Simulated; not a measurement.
Entries from a set of simulations; values are calculated unless marked as measured.

**linear V chain under tension and compression**

The cell holds 1 atom: 1 V. Cell: a = 7.500 Å, b = 7.500 Å, c = 2.573 Å, α = 90.0°, β = 90.0°, γ = 90.0°. Vacuum lies along a and b. The structure's axis is c.

```xyz
1
Lattice="7.5000 0.0000 0.0000 0.0000 7.5000 0.0000 0.0000 0.0000 2.5734" Properties=species:S:1:pos:R:3
V     3.7500    3.7500    0.0000
```

```yaml
method: DFT PBEsol, plane waves, PAW; relaxation of a chain's period (and 1 further level or step)
program: unnamed code
settings_of_one_run: cutoff 420 eV, 1×1×29 k-mesh, Fermi-Dirac occupations, smearing width 0.05 eV, collinear spin, starting moments 3 μB
cost: 10 runs, 3.2 min in all on 4 threads of Arm Neoverse V1, shared host (the runs of this entry)
notes: The run is spin-polarised, with a total moment of 4.10 μB a cell (absolute 4.10). Values taken over the cell’s volume include its vacuum. No search over magnetic orders was made; another may lie lower. For the perfect chain only parallel moments were started; its antiparallel and spiral orders were not tested. The lead’s cell of one atom keeps the chain straight and evenly spaced; a zigzag or dimerised form may lie lower.
relaxed_cell_length: 2.573 Å
conductance_at_period_x_0p88: 5.00 G₀
conductance_at_period_x_1p0: 3.43 G₀
conductance_at_period_x_1p13: 3.25 G₀
conductance_at_period_x_1p3: 2.50 G₀
absolute_moment_at_period_x_0p88: 1.88 μB
absolute_moment_at_period_x_1p0: 4.07 μB
absolute_moment_at_period_x_1p3: 4.10 μB
```

The moment is 1.88 μB at the shortest period and 4.10 μB at the longest; it jumps by 1.31 μB between two neighbouring lengths, a change of magnetic state rather than a smooth growth. The conductance goes from 5.00 G₀ at the shortest period to 2.50 G₀ at the longest, while the magnetic state changes too.

[Logs are printed without paths, hosts, clocks, repeated set-up lines and the standing remarks that a program may print on its own settings, such as how far it seeks lower states.]

[Hosts, paths, dates, database ids (printed as entryN), source tags and the programs' standing remarks are cut or masked in the printed files.]
